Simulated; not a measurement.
Entries from a set of simulations; values are calculated unless marked as measured.

Sr2Hf (built on the sites of a database entry of HfBe2): phonons and vibrational spectra. Symmetry: P6/mmm, No. 191, hexagonal system. Conventional cell: a = 5.887 Å, b = 5.887 Å, c = 3.313 Å, α = 90.00°, β = 90.00°, γ = 120.00°. Nearest to Hf lie 2 Hf at 3.31 Å. Sr has 5 Sr at 3.31 to 3.40 Å nearest. Farther neighbours are not listed. The calculation used DFT PBEsol, scalar-relativistic, plane waves, PAW, with cutoff 420 eV, 10×10×12 k-mesh, 2×2×4 q-mesh, Methfessel-Paxton occupations, smearing width 0.2 eV in one of its runs. The space group after relaxation (within 0.01 Å) is P6/mmm, the volume per atom is 33.1 Å³ and the electronic character is no gap on this mesh. The highest optical mode at the zone centre (no LO-TO term) is 132 cm⁻¹. The lowest optical zone-centre mode is 24.8 cm⁻¹. The lowest mode on the q mesh (acoustic modes at Γ apart) is -39.7 cm⁻¹, the highest frequency on the path or at a solved wavevector is 152 cm⁻¹ and for “imaginary modes on the 2×2×4 q mesh” the answer is yes. It took 5 runs, 4.1 min in all on 8 threads of Intel Xeon Platinum 8488C (Sapphire Rapids), shared host (the runs of this entry). Modes are clearly imaginary (beyond 10i cm⁻¹) at 1 of the 6 irreducible wavevectors, most at q = (0, -0.5, -0.5) (39.7i cm⁻¹), so this structure is not a minimum of the energy. The optical modes at Γ span 25 to 132 cm⁻¹. The structure was built from a prototype and need not be the compound's stable phase. The program's warnings: eigensolver not converged, phonon interpolation lacks quadrupole term and vibrations at or below zero. With no gap, or one that is small against the smearing, the frequencies hang on the k mesh and the smearing, most of all near Kohn anomalies. Spin-orbit coupling is left out, which can matter for the heavy elements here. A phonon run warned that its eigensolver left some bands unconverged in a pass. The starting cell was built on a prototype and not taken from a measurement, so the phase need not exist. These are harmonic frequencies at zero temperature: anharmonic shifts, linewidths and thermal expansion are left out.

```xyz
3
Lattice="5.8871 0.0000 0.0000 -2.9436 5.0984 0.0000 0.0000 0.0000 3.3132" Properties=species:S:1:pos:R:3 pbc="T T T"
Hf    0.0000    0.0000    0.0000
Sr    0.0000    3.3989    1.6566
Sr    2.9436    1.6995    1.6566
```

[Logs are printed without paths, hosts, clocks, repeated set-up lines and the standing remarks that a program may print on its own settings, such as how far it seeks lower states.]

[Hosts, paths, dates, database ids (printed as entryN), source tags and the programs' standing remarks are cut or masked in the printed files.]
